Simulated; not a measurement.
## A ladder of settings on graphene armchair nanoribbon, H-capped (96 atoms)

Aim: see how far forces, energy and gap of graphene armchair nanoribbon, H-capped (96 atoms) move when the settings change, and what each change costs. A setting counts as converged where the r.m.s. difference of forces stays under 1 % of the r.m.s. force.

Program: an electronic-structure code. Level of theory: Kohn-Sham DFT, PBE+D3(BJ), PAW (set soft_2), plane waves. Results are calculated unless marked as measured.

Report form: the programs' logs are mostly left out.

### 1. Set-up

The cell holds 96 atoms: 80 C and 16 H. Cell: a = 17.043 Å, b = 22.958 Å, c = 10.000 Å, α = 90.0°, β = 90.0°, γ = 90.0°. It derives from C (graphene). Graphene (a = 2.46 Å), rectangular cell with x along the armchair direction; strip nominally 12.5 Å wide, 4 periods, edges capped with H, 10 Å of vacuum; not relaxed, displaced by a Gaussian of 0.02 Å. Regions: sheet, 80 atoms (80 C); hydrogen, 16 atoms (16 H). Vacuum lies along b and c. The structure repeats along a.

Limits known from the start: The main run has no spin polarisation, so any moments at edges, vacancies or dangling bonds can't form in it. Only the Γ point is sampled in the main run, in a cell whose periodic width is 17 Å.

### 2. Plane-wave single point

The first run fixes the reference, at a cutoff of 420 eV.

The input, input.yaml:

```yaml
crystal:
  lattice:
    - [17.04338, 0.0, 0.0]
    - [0.0, 22.95794, 0.0]
    - [0.0, 0.0, 10.0]
  atoms:
    - { symbol: C, position: [0.04174, 0.31312, 0.49847] }
    - { symbol: C, position: [0.08357, 0.25754, 0.50182] }
    - { symbol: C, position: [0.16673, 0.25979, 0.50094] }
    - { symbol: C, position: [0.2072, 0.31032, 0.49937] }
    - { symbol: C, position: [0.04027, 0.41818, 0.50024] }
    - { symbol: C, position: [0.08293, 0.36689, 0.50054] }
    - { symbol: C, position: [0.16842, 0.36524, 0.49991] }
    - { symbol: C, position: [0.20852, 0.41971, 0.49986] }
    - { symbol: C, position: [0.042, 0.52804, 0.50144] }
    - { symbol: C, position: [0.08364, 0.47259, 0.50131] }
    - { symbol: C, position: [0.16753, 0.47296, 0.49816] }
    - { symbol: C, position: [0.2072, 0.52717, 0.50077] }
    - { symbol: C, position: [0.04175, 0.63212, 0.49899] }
    - { symbol: C, position: [0.08272, 0.58029, 0.49847] }
    - { symbol: C, position: [0.16851, 0.58109, 0.4989] }
    - { symbol: C, position: [0.20815, 0.63348, 0.50099] }
    - { symbol: C, position: [0.04219, 0.73991, 0.50094] }
    - { symbol: C, position: [0.08325, 0.68879, 0.49901] }
    - { symbol: C, position: [0.16834, 0.6884, 0.50169] }
    - { symbol: C, position: [0.20857, 0.74084, 0.50113] }
    - { symbol: C, position: [0.29154, 0.31154, 0.49804] }
    - { symbol: C, position: [0.33365, 0.26166, 0.50104] }
    - { symbol: C, position: [0.41612, 0.25945, 0.50382] }
    - { symbol: C, position: [0.45978, 0.31176, 0.50367] }
    - { symbol: C, position: [0.29217, 0.41852, 0.50213] }
    - { symbol: C, position: [0.33339, 0.36463, 0.49656] }
    - { symbol: C, position: [0.41557, 0.3664, 0.50008] }
    - { symbol: C, position: [0.45919, 0.4188, 0.50226] }
    - { symbol: C, position: [0.29083, 0.52664, 0.4964] }
    - { symbol: C, position: [0.33442, 0.47402, 0.49639] }
    - { symbol: C, position: [0.41683, 0.47474, 0.49585] }
    - { symbol: C, position: [0.45845, 0.52702, 0.5011] }
    - { symbol: C, position: [0.29118, 0.63346, 0.49778] }
    - { symbol: C, position: [0.33315, 0.58077, 0.50016] }
    - { symbol: C, position: [0.41686, 0.58108, 0.50221] }
    - { symbol: C, position: [0.45819, 0.63371, 0.50301] }
    - { symbol: C, position: [0.29151, 0.73959, 0.4983] }
    - { symbol: C, position: [0.33372, 0.68719, 0.49822] }
    - { symbol: C, position: [0.41665, 0.68824, 0.50005] }
    - { symbol: C, position: [0.45789, 0.74163, 0.4987] }
    - { symbol: C, position: [0.54294, 0.3121, 0.49865] }
    - { symbol: C, position: [0.58315, 0.25845, 0.49576] }
    - { symbol: C, position: [0.66503, 0.25871, 0.49466] }
    - { symbol: C, position: [0.70843, 0.31193, 0.49979] }
    - { symbol: C, position: [0.54106, 0.42155, 0.50344] }
    - { symbol: C, position: [0.58216, 0.36537, 0.50557] }
    - { symbol: C, position: [0.66607, 0.36573, 0.50322] }
    - { symbol: C, position: [0.70933, 0.42056, 0.49822] }
    - { symbol: C, position: [0.54289, 0.52724, 0.49768] }
    - { symbol: C, position: [0.58528, 0.47338, 0.4997] }
    - { symbol: C, position: [0.66586, 0.47282, 0.49549] }
    - { symbol: C, position: [0.70819, 0.52606, 0.49529] }
    - { symbol: C, position: [0.54142, 0.63418, 0.50323] }
    - { symbol: C, position: [0.58343, 0.57996, 0.49616] }
    - { symbol: C, position: [0.66879, 0.58096, 0.50044] }
    - { symbol: C, position: [0.70753, 0.63259, 0.50368] }
    - { symbol: C, position: [0.53997, 0.74116, 0.5008] }
    - { symbol: C, position: [0.58413, 0.68562, 0.4997] }
    - { symbol: C, position: [0.66693, 0.68815, 0.50142] }
    - { symbol: C, position: [0.70944, 0.74252, 0.50277] }
    - { symbol: C, position: [0.7902, 0.31444, 0.50082] }
    - { symbol: C, position: [0.83247, 0.25867, 0.49771] }
    - { symbol: C, position: [0.91642, 0.25907, 0.50124] }
    - { symbol: C, position: [0.95895, 0.31282, 0.49708] }
    - { symbol: C, position: [0.7927, 0.42065, 0.50252] }
    - { symbol: C, position: [0.83277, 0.36573, 0.49885] }
    - { symbol: C, position: [0.91586, 0.36625, 0.49768] }
    - { symbol: C, position: [0.95755, 0.41939, 0.49763] }
    - { symbol: C, position: [0.79227, 0.52686, 0.49605] }
    - { symbol: C, position: [0.83206, 0.47439, 0.49841] }
    - { symbol: C, position: [0.91454, 0.47238, 0.49915] }
    - { symbol: C, position: [0.95811, 0.52729, 0.50164] }
    - { symbol: C, position: [0.79124, 0.63324, 0.50139] }
    - { symbol: C, position: [0.83363, 0.5803, 0.49997] }
    - { symbol: C, position: [0.91562, 0.5808, 0.50044] }
    - { symbol: C, position: [0.95807, 0.63274, 0.50035] }
    - { symbol: C, position: [0.79077, 0.74166, 0.50072] }
    - { symbol: C, position: [0.83216, 0.68608, 0.49829] }
    [... 12 atom lines left out ...]
    - { symbol: H, position: [0.57387, 0.78159, 0.4979] }
    - { symbol: H, position: [0.67576, 0.78235, 0.49865] }
    - { symbol: H, position: [0.80183, 0.21983, 0.50105] }
    - { symbol: H, position: [0.947, 0.2182, 0.49978] }
    - { symbol: H, position: [0.82186, 0.78114, 0.49949] }
    - { symbol: H, position: [0.9264, 0.78246, 0.50247] }
kpoints:
  mp_grid: { grid: [1, 1, 1] }
hamiltonian:
  xc: pbe
  dispersion: d3bj
scf:
  occupations: { method: fermi_dirac, width: 0.05 }
output:
  forces: true
  populations: intrinsic
  dos:
    method: { smearing: { sigma: 0.08 } }
    de: 0.1
    projected:
      site_lists:
        C: [C]
        H: [H]
        sheet: [0, 1, 2, 3, 4, 5, 6, 7, 8, 9, 10, 11, 12, 13, 14, 15, 16, 17, 18, 19, 20, 21, 22, 23, 24, 25, 26, 27, 28, 29, 30, 31, 32, 33, 34, 35, 36, 37, 38, 39, 40, 41, 42, 43, 44, 45, 46, 47, 48, 49, 50, 51, 52, 53, 54, 55, 56, 57, 58, 59, 60, 61, 62, 63, 64, 65, 66, 67, 68, 69, 70, 71, 72, 73, 74, 75, 76, 77, 78, 79]
        hydrogen: [80, 81, 82, 83, 84, 85, 86, 87, 88, 89, 90, 91, 92, 93, 94, 95]
  eigenvalues: true
  write_density: true
  write_potential: true
  volumetric_format: npy
  elf: true
```

Command:

```bash
> dft run input.yaml --threads 8 --pin off --max-ram 15872MiB --backend cpu --events-out ev --progress --plain --runs-dir out
```

It took 15 s on 8 threads of Intel Xeon 6975P-C (Granite Rapids), shared host; peak memory 3.5 GiB.

The program notes that the exchange-correlation potential is rough where the density is thin.

Read from the output:

```yaml
free_energy: -20331.7992 eV
free_energy_per_atom: -211.7896 eV/atom
scf_cycles: 11
r_m_s_force_component: 1.207 eV/Å
longest_force: 4.845 eV/Å
fermi_energy: -1.882 eV
spacing_of_highest_filled_and_lowest_empty_level: 1.047 eV
```

The r.m.s. force component of 1.2 eV/Å sets the scale for the differences below.

### 3. K-mesh 2×1×1

A denser mesh tests the sampling of the Brillouin zone.

input.yaml: that of step 2 with these lines changed.

```diff
@@ -8,3 +8,3 @@
 kpoints:
-  mp_grid: { grid: [1, 1, 1] }
+  mp_grid: { grid: [2, 1, 1] }
 hamiltonian:
@@ -16,5 +16,5 @@
   forces: true
-  populations: intrinsic
+  populations: true
   dos:
-    method: { smearing: { sigma: 0.08 } }
+    method: { smearing: { sigma: 0.15 } }
     de: 0.1
@@ -27,5 +27 @@
   eigenvalues: true
-  write_density: true
-  write_potential: true
-  volumetric_format: npy
-  elf: true
```

Elapsed: 27 s, on 8 threads; peak memory 9.9 GiB; 3.4 min of CPU time.

Forces differ from the reference by 59 meV/Å r.m.s., 4.9 % of their size, over a tolerance of 1 %; the energy by -4.0 meV/atom. It took 27 s and 11 cycles; the reference's time can't be set against it, since the two runs asked for unlike analyses. This is the tighter run, so the reference isn't converged in this setting (nor is this run shown to be).

### 4. Functional RPBE+D3(BJ)

This functional strengthens the gradient correction of exchange, which tends to weaken binding against PBE. Besides, the parameters of the dispersion term change with the functional.

This step: Kohn-Sham DFT, RPBE+D3(BJ), PAW (set soft_2), plane waves.

input.yaml: that of step 3 with these lines changed.

```diff
@@ -8,5 +8,5 @@
 kpoints:
-  mp_grid: { grid: [2, 1, 1] }
+  mp_grid: { grid: [1, 1, 1] }
 hamiltonian:
-  xc: pbe
+  xc: rpbe
   dispersion: d3bj
@@ -18,3 +18,3 @@
   dos:
-    method: { smearing: { sigma: 0.15 } }
+    method: { smearing: { sigma: 0.1 } }
     de: 0.1
```

It took 13 s on 8 threads; peak memory 3.5 GiB.

Forces differ from the reference by 45 meV/Å r.m.s., 3.7 % of their size.

### 5. Dispersion D3(BJ)+ATM

The three-body term is added to the pairwise D3(BJ) of the reference. Such a term doesn't depend on the density, so the levels stay.

This step: Kohn-Sham DFT, PBE+D3(BJ) with three-body term, PAW (set soft_2), plane waves.

input.yaml: that of step 4 with these lines changed.

```diff
@@ -10,4 +10,4 @@
 hamiltonian:
-  xc: rpbe
-  dispersion: d3bj
+  xc: pbe
+  dispersion: d3bjatm
 scf:
@@ -18,3 +18,3 @@
   dos:
-    method: { smearing: { sigma: 0.1 } }
+    method: { smearing: { sigma: 0.15 } }
     de: 0.1
```

Wall time 13 s (8 threads); peak memory 3.5 GiB.

Forces differ from the reference by 0.39 meV/Å r.m.s., 0.032 % of their size.

### 6. Cutoff 350 eV

A lower cutoff means fewer plane waves; the question is what that does to the forces. It goes from 420 to 350 eV.

This step: Kohn-Sham DFT, PBE+D3(BJ), PAW (set soft_2), plane waves.

input.yaml: that of step 5 with these lines changed.

```diff
@@ -11,3 +11,3 @@
   xc: pbe
-  dispersion: d3bjatm
+  dispersion: d3bj
 scf:
@@ -27 +27,3 @@
   eigenvalues: true
+basis:
+  ecutwfc: "350 eV"
```

The job ended after 8.9 s (8 threads; peak memory 2.8 GiB).

The program notes that the cutoff lies under the one recommended for these potentials.

Forces differ from the reference by 13 meV/Å r.m.s., 1.1 % of their size, over a tolerance of 1 %; the energy by +23 meV/atom.

### 7. Other settings

Changed here: basis.precision = "f64", magnetization.spin_polarized = true, scf.eigensolver.kind = "davidson" and starting moments = "other".

input.yaml: that of step 6 with these lines changed.

```diff
@@ -6,3 +6,13 @@
   atoms:
-    [... the 96 atom lines of step 2 ...]
+    - { symbol: C, position: [0.04174, 0.31312, 0.49847], spin: 0.2 }
+    - { symbol: C, position: [0.08357, 0.25754, 0.50182], spin: 0.2 }
+    - { symbol: C, position: [0.16673, 0.25979, 0.50094], spin: 0.2 }
+    - { symbol: C, position: [0.2072, 0.31032, 0.49937], spin: 0.2 }
+    [... 86 atom lines left out ...]
+    - { symbol: H, position: [0.57387, 0.78159, 0.4979], spin: 0.2 }
+    - { symbol: H, position: [0.67576, 0.78235, 0.49865], spin: 0.2 }
+    - { symbol: H, position: [0.80183, 0.21983, 0.50105], spin: 0.2 }
+    - { symbol: H, position: [0.947, 0.2182, 0.49978], spin: 0.2 }
+    - { symbol: H, position: [0.82186, 0.78114, 0.49949], spin: 0.2 }
+    - { symbol: H, position: [0.9264, 0.78246, 0.50247], spin: 0.2 }
 kpoints:
@@ -14,2 +24,3 @@
   occupations: { method: fermi_dirac, width: 0.05 }
+  eigensolver: { kind: davidson }
 output:
@@ -18,3 +29,3 @@
   dos:
-    method: { smearing: { sigma: 0.15 } }
+    method: { smearing: { sigma: 0.1 } }
     de: 0.1
@@ -28,2 +39,4 @@
 basis:
-  ecutwfc: "350 eV"
+  precision: f64
+magnetization:
+  spin_polarized: true
```

The job ended after 42 s (8 threads; peak memory 5.8 GiB; 5.4 min of CPU time).

The program notes that starting moments were not kept.

Forces differ from the reference by 0.011 meV/Å r.m.s., 0.001 % of their size. It took 42 s and 18 cycles; the reference's time can't be set against it, since the two runs asked for unlike analyses. The model changes along with numerical settings, so these numbers mix the two.

### 8. Cost against change

Each row is set against the plane-wave reference (Kohn-Sham DFT, PBE+D3(BJ), PAW (set soft_2), plane waves; r.m.s. force component 1.21 eV/Å). Energies are set beside the reference only for runs with its functional, potentials and electron count. Times are for 8 threads of Intel Xeon 6975P-C (Granite Rapids), shared host. The reference's time includes ELF and grids, which some other runs skip.

```
                                                                                                                           run  Δ force, r.m.s. (meV/Å)  share of r.m.s. force (%)  Δ energy (meV/atom)  Δ gap (eV)  cycles   time  host memory (GiB)
                                                                                                                     reference                        -                          -                    -           -      11   15 s                3.5
                                                                                                                  k-mesh 2×1×1                     58.6                       4.86                -4.01      6.0e-4      11   27 s                9.9
                                                                                                        functional RPBE+D3(BJ)                     44.6                       3.70                    -      0.0014      11   13 s                3.5
                                                                                                         dispersion D3(BJ)+ATM                    0.388                     0.0322                    -           0      11   13 s                3.5
                                                                                                                 cutoff 350 eV                     13.5                       1.12                 23.4      0.0013      11  8.9 s                2.8
basis.precision = "f64", magnetization.spin_polarized = true, scf.eigensolver.kind = "davidson" and starting moments = "other"                    0.011                      0.001                    0           0      18   42 s                5.8
```

(Continued in part 2 of 2.)

[Logs are printed without paths, hosts, clocks, repeated set-up lines and the standing remarks that a program may print on its own settings, such as how far it seeks lower states.]

[Hosts, paths, dates, database ids (printed as entryN), source tags and the programs' standing remarks are cut or masked in the printed files.]
